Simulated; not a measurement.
## Resistance of the bcc Mo(110) / bcc W(110) interface

Aim: the specific resistance of the bcc Mo(110) / bcc W(110) interface.

Calculated with an electronic-structure code; plane-wave DFT, PBE, PAW files; ballistic transport by layer matching (Landauer), zero bias; PAW set soft_1, in the first sound run; inputs show where later runs differ.

This is a report of a sequence of runs, with most program output left out.

### Step 1. Starting point

The cell holds 20 atoms: 10 Mo and 10 W. Its edges and angles: a = 2.733 Å, b = 2.733 Å, c = 44.632 Å, α = 90.0°, β = 90.0°, γ = 109.5°. It derives from Mo and W. Regions: Mo, 10 atoms (10 Mo); W, 10 atoms (10 W). The structure's axis is c.

### Step 2. Transmission: PBE

Both metals share one in-plane lattice, the mean of the two, each at its own atomic volume. The two leads are named in the middle of each metal, so that only one of the cell's two interfaces is crossed. The mesh across the current, 48×48, is finer than the density's, because channels open and close sharply across the zone. Energies from -0.27 to 0.27 eV in steps of 0.036 eV cover the slope of the Fermi function at 300 K, so the program can form a conductance.

Contents of input.yaml:

```yaml
crystal:
  lattice:
    - [1.57795, -2.2315582907, 0.0]
    - [1.57795, 2.2315582907, 0.0]
    - [0.0, 0.0, 44.6322306762]
  atoms:
    - { symbol: Mo, position: [0.0, 0.0, 0.0224053332] }
    - { symbol: Mo, position: [0.5, 0.5, 0.071982325] }
    - { symbol: Mo, position: [0.0, 0.0, 0.1215593167] }
    - { symbol: Mo, position: [0.5, 0.5, 0.1711363085] }
    - { symbol: Mo, position: [0.0, 0.0, 0.2207133003] }
    - { symbol: Mo, position: [0.5, 0.5, 0.270290292] }
    - { symbol: Mo, position: [0.0, 0.0, 0.3198672838] }
    - { symbol: Mo, position: [0.5, 0.5, 0.3694442756] }
    - { symbol: Mo, position: [0.0, 0.0, 0.4190212673] }
    - { symbol: Mo, position: [0.5, 0.5, 0.4685982591] }
    - { symbol: W, position: [0.0, 0.0, 0.5185982591] }
    - { symbol: W, position: [0.5, 0.5, 0.5690212673] }
    - { symbol: W, position: [0.0, 0.0, 0.6194442756] }
    - { symbol: W, position: [0.5, 0.5, 0.6698672838] }
    - { symbol: W, position: [0.0, 0.0, 0.720290292] }
    - { symbol: W, position: [0.5, 0.5, 0.7707133003] }
    - { symbol: W, position: [0.0, 0.0, 0.8211363085] }
    - { symbol: W, position: [0.5, 0.5, 0.8715593167] }
    - { symbol: W, position: [0.0, 0.0, 0.921982325] }
    - { symbol: W, position: [0.5, 0.5, 0.9724053332] }
kpoints:
  mp_grid: { grid: [14, 14, 1] }
hamiltonian:
  xc: pbe
  pseudopotentials: { kind: paw, paw: { folder: soft_1 } }
scf:
  occupations: { method: fermi_dirac, width: 0.1 }
output:
  transmission:
    leads: [[4, 5], [14, 15]]
    kmesh: [48, 48]
    e_range: [-0.27, 0.27]
    de: 0.036
  write_potential: true
  write_density: true
  volumetric_format: npy
  elf: true
```

Command:

```console
dft run input.yaml --threads 4 --pin off --max-ram 15360MiB --backend cpu --events-out ev --progress --plain --runs-dir out
```

Wall time 8 min (4 threads of Arm Neoverse V1, shared host); peak memory 2.6 GiB.

Numbers from this step:

| Item | Value |
| --- | --- |
| free energy | -153419.8198 eV |
| energy at zero smearing | -153419.6218 eV |
| Fermi energy | 21.82 eV |
| cell area | 7.043 Å² |
| step of the lead's potential | 2.6 meV |
| ballistic conductance of the lead | 1.19e15 S/m² |
| estimated errors of the lead's conductance | 0, 2.7, 0.3 % (band edges, k-mesh, distance from neutral) |
| lead conductance per cell | 1.084 G₀ |
| step of the upper lead's potential | 1.4 meV |
| ballistic conductance of the upper lead | 8.86e14 S/m² |
| conductance of the junction | 7.98e14 S/m² |
| junction conductance per cell | 0.7255 G₀ |
| estimated errors of the junction's conductance | 0, 0.1, 2.8, 0.5, 0.4 % (energy step, band edges, k-mesh, leads' steps, distance from neutral) |
| area resistance that the stack adds (contact term taken off, spin by spin) | 0.2690 fΩ m² |

Per spin. Table of transmission, zone mean by energy, zero at the Fermi level:

| energy (eV) | transmission, zone mean |
| --- | --- |
| -0.270 | 0.718 |
| -0.234 | 0.724 |
| -0.198 | 0.717 |
| -0.162 | 0.707 |
| -0.126 | 0.705 |
| -0.090 | 0.706 |
| -0.054 | 0.702 |
| -0.018 | 0.718 |
| 0.018 | 0.732 |
| 0.054 | 0.741 |
| 0.090 | 0.747 |
| 0.126 | 0.748 |
| 0.162 | 0.766 |
| 0.198 | 0.860 |
| 0.234 | 0.925 |
| 0.270 | 0.953 |

Per spin. The open channels, zone mean by energy, zero at the Fermi level:

| energy (eV) | lead | upper lead |
| --- | --- | --- |
| -0.270 | 1.04 | 0.768 |
| -0.234 | 1.05 | 0.780 |
| -0.198 | 1.08 | 0.768 |
| -0.162 | 1.07 | 0.761 |
| -0.126 | 1.08 | 0.759 |
| -0.090 | 1.07 | 0.765 |
| -0.054 | 1.07 | 0.768 |
| -0.018 | 1.07 | 0.786 |
| 0.018 | 1.09 | 0.815 |
| 0.054 | 1.11 | 0.833 |
| 0.090 | 1.12 | 0.863 |
| 0.126 | 1.15 | 0.892 |
| 0.162 | 1.19 | 0.927 |
| 0.198 | 1.31 | 0.990 |
| 0.234 | 1.35 | 1.07 |
| 0.270 | 1.39 | 1.09 |

Transmission over k1 and k2. At -0.0180 eV from the Fermi level (the log's summary may quote the solved energy on the other side of it).

Ten even steps from '_' (0.00) to '@' (2.96), each cell a mean:
```
****++------::____________::++****++____________------==****
++++--------::______________..--==--____________--------==++
--------------__________________________________------------
----------==##++==..__________________..::::..__------------
........::##%%******==______________::--------::............
__________************--____________::------------..________
__________..********%%%%--____......--==----------::________
____________..==**%%@@@@++------------++++--------..________
________________..++##++------------------::::::..______....
==::________________------==++++++--------____________::++++
**++::______________------++******++------____________..++**
****++____________..------++******==----::______________::++
::==--____________::--------======--------__________________
__________..::------++--------------++%%@@**--..____________
__________----------++++------::::::%%@@@@##****::__________
__________--------------..__________--************..________
____________::----------..____________--**********==________
------------::::------::________________--++**##@@==--------
------------::____....______________________::--==----------
==----------::____________....__________________----------==
****==------::__________::++**==::______________--------++**
******------::__________..++****++::____________------==****
```
Columns: k1 (b1) from -0.5 to 0.479; rows upwards: k2 (b2) from -0.5 to 0.479.

Open channels over k1 and k2. At -0.0180 eV from the Fermi level (the log's summary may quote the solved energy on the other side of it).

Values, 12 rows by 16 columns, each cell a mean:
```
2.00 2.00 1.58 0.67 0.00 0.00 0.33 1.83 2.00 2.00 0.50 0.00 0.33 1.00 1.83 2.00
1.67 1.58 1.25 1.67 0.83 0.00 0.00 0.33 1.17 1.25 0.67 0.33 0.33 1.00 1.08 1.42
0.50 0.50 1.83 2.33 2.00 1.83 0.50 0.00 0.00 0.67 1.00 1.00 1.08 0.75 0.50 0.50
0.00 0.00 0.50 2.00 2.17 2.92 2.17 0.50 0.50 1.08 1.58 1.17 1.00 0.83 0.00 0.00
0.67 0.00 0.00 0.50 1.83 2.83 2.17 1.50 1.75 1.50 1.50 1.42 1.00 0.75 1.33 1.33
2.00 1.67 0.17 0.00 0.00 1.00 1.75 2.00 2.00 2.00 1.33 0.33 0.00 0.33 2.00 2.00
2.00 2.00 1.00 0.25 0.25 1.00 1.92 2.00 2.00 1.75 1.25 0.67 0.00 0.00 0.67 1.83
0.67 1.00 0.75 1.00 1.17 1.92 1.33 1.50 1.42 1.83 3.00 2.67 1.50 0.17 0.00 0.00
0.00 0.00 0.33 1.00 1.00 1.25 1.33 0.25 0.25 1.25 2.58 2.17 2.00 1.50 0.00 0.00
0.75 0.75 0.75 1.08 0.92 1.00 0.92 0.00 0.00 0.00 1.00 1.83 2.25 2.58 0.75 0.75
1.75 1.42 1.00 0.67 0.00 0.25 1.42 1.83 1.17 0.00 0.00 0.17 0.83 1.17 1.67 2.00
2.00 2.00 1.25 0.67 0.00 0.00 1.67 2.00 2.00 1.33 0.00 0.00 0.33 1.25 2.00 2.00
```
Columns: k1 (b1) from -0.5 to 0.479; rows upwards: k2 (b2) from -0.5 to 0.479.

Valence density in the ca plane at fractional y = 0.000, with atoms of Mo and W within 0.2 Å of it. It is the smooth field of the valence electrons, not physical close to the nuclei.

Values in e/Å³, 5 rows by 16 columns, each cell a mean:
```
5.0 0.7 0.3 0.3 4.0 2.6 0.3 0.3 1.6 4.4 0.6 0.3 0.4 3.8 2.4 0.3
1.1 0.3 0.3 0.3 0.9 0.6 0.3 0.3 0.5 1.1 0.3 0.4 0.3 0.9 0.6 0.3
0.4 0.3 0.3 0.3 0.4 0.3 0.3 0.3 0.3 0.5 0.3 0.4 0.3 0.4 0.4 0.3
2.2 0.4 0.3 0.3 1.7 1.1 0.3 0.3 0.7 2.1 0.4 0.3 0.3 1.8 1.1 0.3
6.1 0.9 0.3 0.4 4.9 3.3 0.3 0.3 2.0 5.1 0.7 0.3 0.4 4.4 3.0 0.3
```
Columns run along c (16.0 Å, from fractional 0.31 to 0.67 of the cell), rows up along a (2.7 Å). Atoms in or near the plane, at fractional coordinates: Mo at (0.32, 0.00), Mo at (0.42, 0.00), W at (0.52, 0.00), W at (0.62, 0.00).

ELF in the ca plane at fractional y = 0.000, with atoms of Mo and W within 0.2 Å of it. It is the smooth field of the valence electrons, not physical close to the nuclei.

Ten even steps from '0' (0.18) to '9' (0.69), each cell a mean:
```
98941432431798961432341584771443353286593254
99612421331389721421242169831442343148951343
33114321243123213421244124313543345213312543
11245322245321235422245433345543345533335643
12124322244112124422245322224543345422223543
67412321241167512421243147612442244126731443
99831422331599941432341388861443353178882253
75951433431885971443441670482454452392094254
```
Columns run along c (16.0 Å, from fractional 0.31 to 0.67 of the cell), rows up along a (2.7 Å). Atoms in or near the plane, at fractional coordinates: Mo at (0.32, 0.00), Mo at (0.42, 0.00), W at (0.52, 0.00), W at (0.62, 0.00).

Electrostatic potential energy in the ca plane at fractional y = 0.000, with atoms of Mo and W within 0.2 Å of it. With pseudopotentials it is smooth inside the atoms' cores, unlike the true potential.

Values in eV, 5 rows by 16 columns, each cell a mean:
```
-39   9  22  19 -30 -16  21  22  -1 -22  13  21  18 -19  -9  21
  2  19  20  21   6  11  21  20  15   3  20  19  21   5  11  20
 16  22  19  22  18  19  21  20  20  16  22  18  21  17  19  20
-14  16  20  20  -7   2  21  21   9  -9  18  19  20  -5   3  21
-44   6  22  18 -36 -22  21  22  -4 -23  11  22  17 -21 -12  21
```
Columns run along c (16.0 Å, from fractional 0.31 to 0.67 of the cell; values clipped at the 3rd and 97th percentile), rows up along a (2.7 Å). Atoms in or near the plane, at fractional coordinates: Mo at (0.32, 0.00), Mo at (0.42, 0.00), W at (0.52, 0.00), W at (0.62, 0.00).

The larger of the two leads' potential steps is 2.6 meV from period to period, small in itself. The program estimates the junction's conductance to 2.8 % from the k-mesh, 0.4 % from the leads' distance from neutral and 0.5 % from their steps.

### Step 3. Resistance: PBE

This step: plane-wave DFT, PBE, PAW files; ballistic transport by layer matching (Landauer), zero bias; specific resistance of one interface, 1/T less the mean of the leads' 1/N; PAW set soft_1.

This step gave:

| Quantity | Value |
| --- | --- |
| area resistance | 0.2702 fΩ m² |
| T over the leads' mean channel count | 0.7671 |
| twice the interface resistance (2AR, or 2AR* for magnets) | 0.5404 fΩ m² |

Twice the interface resistance is 0.540 fΩ m² here.

By hand, with T and the leads' channels N averaged over the energies near the Fermi level: RA = A (h/2e²)(1/T − ½[1/N₁ + 1/N₂]) = 7.043×10⁻²⁰ m² × 12 906 Ω × (1/0.7234 − ½[1/1.085 + 1/0.8008]) = 0.270 fΩ m².

### Step 4. Transmission: PBE, coarse mesh, least span asked of the mesh across the current 40 Å

The same cell on a mesh a third as fine shows what a quick run would give. To save time only the energies from -0.06 to 0.06 eV are solved. The mesh is 16×16 and the cutoff, the files' own for this level, 420 eV.

This step: plane-wave DFT, PBE, PAW files; ballistic transport by layer matching (Landauer), zero bias; PAW set soft_1.

input.yaml: that of step 2 with these lines changed.

```diff
@@ -36,5 +36,5 @@
     leads: [[4, 5], [14, 15]]
-    kmesh: [48, 48]
-    e_range: [-0.27, 0.27]
-    de: 0.036
+    kmesh: [16, 16]
+    e_range: [-0.06, 0.06]
+    de: 0.04
   write_potential: true
@@ -42,2 +42 @@
   volumetric_format: npy
-  elf: true
```

Elapsed: 77 s, on 4 threads; peak memory 2.6 GiB; 5 min of CPU time.

The run finished; it serves as a test, and its numbers are not taken as the result.

### Step 5. Resistance: PBE, coarse mesh

This step: plane-wave DFT, PBE, PAW files; ballistic transport by layer matching (Landauer), zero bias; specific resistance of one interface, 1/T less the mean of the leads' 1/N; PAW set soft_1.

This step gave:

- area resistance: 0.2125 fΩ m²
- T over the leads' mean channel count: 0.8028
- twice the interface resistance (2AR, or 2AR* for magnets): 0.4251 fΩ m²

Twice the interface resistance is 0.425 fΩ m² here, against 0.540 in the first run; 80.3 % of the two leads' mean channel count pass, 76.7 % before.

### Step 6. Transmission: LDA

The functional changes to LDA at the same atoms, which shifts d bands against the Fermi level. To save time only the energies from -0.06 to 0.06 eV are solved. The mesh is 48×48 and the cutoff, the files' own for this level, 420 eV.

This step: plane-wave DFT, LDA, PAW files; ballistic transport by layer matching (Landauer), zero bias; PAW set soft_1.

input.yaml: that of step 4 with these lines changed.

```diff
@@ -29,4 +29,4 @@
 hamiltonian:
-  xc: pbe
-  pseudopotentials: { kind: paw, paw: { folder: soft_1 } }
+  xc: lda
+  pseudopotentials: { kind: paw, paw: { folder: soft_1 }, xc_functional: pbe }
 scf:
@@ -36,3 +36,3 @@
     leads: [[4, 5], [14, 15]]
-    kmesh: [16, 16]
+    kmesh: [48, 48]
     e_range: [-0.06, 0.06]
```

Run time: 2.7 min. Hardware: 4 threads; peak memory 2.5 GiB.

This step gave:

```
free energy                        : -149735.5820 eV
energy at zero smearing            : -149735.3774 eV
Fermi energy                       : 21.50 eV
step of the lead's potential       : 1.9 meV
step of the upper lead's potential : 0.7 meV
```

Per spin. Transmission, zone mean against energy, zero at the Fermi level:

| energy (eV) | transmission, zone mean |
| --- | --- |
| -0.0600 | 0.742 |
| -0.0200 | 0.756 |
| 0.0200 | 0.770 |
| 0.0600 | 0.779 |

Over the solved energies the transmission per spin lies between 0.742 and 0.779, out of 1.09 channels of the lead on average (up to 1.12).

### Step 7. Resistance: LDA

This step: plane-wave DFT, LDA, PAW files; ballistic transport by layer matching (Landauer), zero bias; specific resistance of one interface, 1/T less the mean of the leads' 1/N; PAW set soft_1.

Numbers from this step:

- area resistance: 0.2424 fΩ m²
- T over the leads' mean channel count: 0.7842
- twice the interface resistance (2AR, or 2AR* for magnets): 0.4847 fΩ m²

Twice the interface resistance is 0.485 fΩ m² here, against 0.540 in the first run; 78.4 % of the two leads' mean channel count pass, 76.7 % before.

### Step 8. Transmission: r2SCAN, cutoff 500 eV

The same with r2SCAN, the dearer rung. To save time only the energies from -0.06 to 0.06 eV are solved. The mesh is 48×48 and the cutoff, the files' own for this level, 500 eV.

This step: plane-wave DFT, r2SCAN, PAW files; ballistic transport by layer matching (Landauer), zero bias; PAW set soft_1.

input.yaml: that of step 6 with these lines changed.

```diff
@@ -29,4 +29,4 @@
 hamiltonian:
-  xc: lda
-  pseudopotentials: { kind: paw, paw: { folder: soft_1 }, xc_functional: pbe }
+  xc: r2scan
+  pseudopotentials: { kind: paw, paw: { folder: soft_1 } }
 scf:
```

It took 4.5 min on 4 threads; peak memory 3.6 GiB; 17 min of CPU time.

This step gave:

| Quantity | Value |
| --- | --- |
| free energy | -153658.9146 eV |
| energy at zero smearing | -153658.7387 eV |
| Fermi energy | 21.72 eV |
| step of the lead's potential | 4.1 meV |
| step of the upper lead's potential | 2.3 meV |

Per spin. The transmission, zone mean by energy, zero at the Fermi level:

| energy (eV) | transmission, zone mean |
| --- | --- |
| -0.0600 | 0.652 |
| -0.0200 | 0.660 |
| 0.0200 | 0.682 |
| 0.0600 | 0.703 |

Over the solved energies the transmission per spin lies between 0.652 and 0.703, out of 1.04 channels of the lead on average (up to 1.09).

### Step 9. Resistance: r2SCAN

This step: plane-wave DFT, r2SCAN, PAW files; ballistic transport by layer matching (Landauer), zero bias; specific resistance of one interface, 1/T less the mean of the leads' 1/N; PAW set soft_1.

Numbers from this step:

| Item | Value |
| --- | --- |
| area resistance | 0.2894 fΩ m² |
| T over the leads' mean channel count | 0.7609 |
| twice the interface resistance (2AR, or 2AR* for magnets) | 0.5787 fΩ m² |

Twice the interface resistance is 0.579 fΩ m² here, against 0.540 in the first run; 76.1 % of the two leads' mean channel count pass, 76.7 % before.

### Step 10. Outcome

- 2AR, PBE: 0.540 fΩ m²
- 2AR, LDA: 0.485 fΩ m²
- 2AR, r2SCAN: 0.579 fΩ m²

One interface gives 2AR = 0.540 fΩ m² (PBE). The functionals span 0.485 to 0.579 fΩ m². A mesh a third as fine gives 0.425 against 0.540 fΩ m². The formula assumes diffuse scattering between interfaces; layers sit on ideal sites at each metal's own atomic volume. Spin-orbit coupling is left out, which matters for W.

[Logs are printed without paths, hosts, clocks, repeated set-up lines and the standing remarks that a program may print on its own settings, such as how far it seeks lower states.]

[Hosts, paths, dates, database ids (printed as entryN), source tags and the programs' standing remarks are cut or masked in the printed files.]
